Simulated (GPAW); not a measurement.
Some values are withheld and marked by numbers in brackets.

```cif
data_pbbrcl
_symmetry_space_group_name_H-M 'P 1'
_symmetry_Int_Tables_number 1
_cell_length_a 4.4309
_cell_length_b 4.4309
_cell_length_c 21.1579
_cell_angle_alpha 90.000
_cell_angle_beta 90.000
_cell_angle_gamma 120.000
_cell_volume 359.74
loop_
_atom_site_label
_atom_site_type_symbol
_atom_site_fract_x
_atom_site_fract_y
_atom_site_fract_z
_atom_site_occupancy
Br1 Br 0.66667 0.33333 0.42537 1
Pb2 Pb 0.00000 0.00000 0.50581 1
Cl3 Cl 0.33333 0.66667 0.57463 1
_calc_subject 'Screening of a field by 1T-PbClBr monolayer'
_calc_method 'GPAW, PAW setups; slab in vacuum (and 2 further levels or steps)'
_calc_program 'GPAW 26.7.0'
_calc_settings_of_one_run 'mode pw, cutoff 400 eV, PBE, k mesh (9, 9), fermi-dirac smearing, smearing width 0.05 eV, nbands 200, dipole on, probe 6.8 Å, vac 9 Å'
_calc_cost '10 runs, 30 min in all on 1 thread of Intel Xeon at 2.80GHz (Skylake/Cascade Lake), shared host (the runs of this entry)'
_calc_notes 'The levels nearest the Fermi level on the mesh lie 2.89 eV apart, so the slab is gapped there: the smearing puts the Fermi level inside the gap, and from either face the ionisation energy is the work function plus 1.8 eV. Both are Kohn-Sham levels on the mesh, and semilocal gaps are too small, so the affinity tends to come out too large and the ionisation energy too small. The layer’s cell and atoms come from the relaxation; spin-orbit coupling and temperature are left out.'
_calc_work_function_upper_and_lower_face_fermi_level_placed_in_the_gap_by_the_smearing '5.342 and 5.284 eV'
_calc_ionisation_energy_from_the_upper_face_highest_filled_level_on_the_mesh '7.19 eV'
_calc_electron_affinity_from_the_upper_face_lowest_empty_kohn_sham_level_on_the_mesh '4.30 eV'
_calc_dipole_along_the_normal '-0.00547 e Å'
_calc_induced_dipole_per_field '[1]'
_calc_out_of_plane_polarisability_per_area_alpha_eps_0_a '4.32 Å'
```

Fill in the bracketed values.

[1] induced dipole per field (1T-PbClBr monolayer): 0.406 e Å per V/Å. The field induces 0.406 e Å per V/Å, a polarisable thickness α/(ε0 A) of 4.32 Å beside 3.16 Å between the outermost nuclei. A perfect conductor would give the distance between its two image planes; a dielectric of thickness t gives t(1 - 1/ε).

[Logs are printed without paths, hosts, clocks, repeated set-up lines and the standing remarks that a program may print on its own settings, such as how far it seeks lower states.]

[Hosts, paths, dates, database ids (printed as entryN), source tags and the programs' standing remarks are cut or masked in the printed files.]
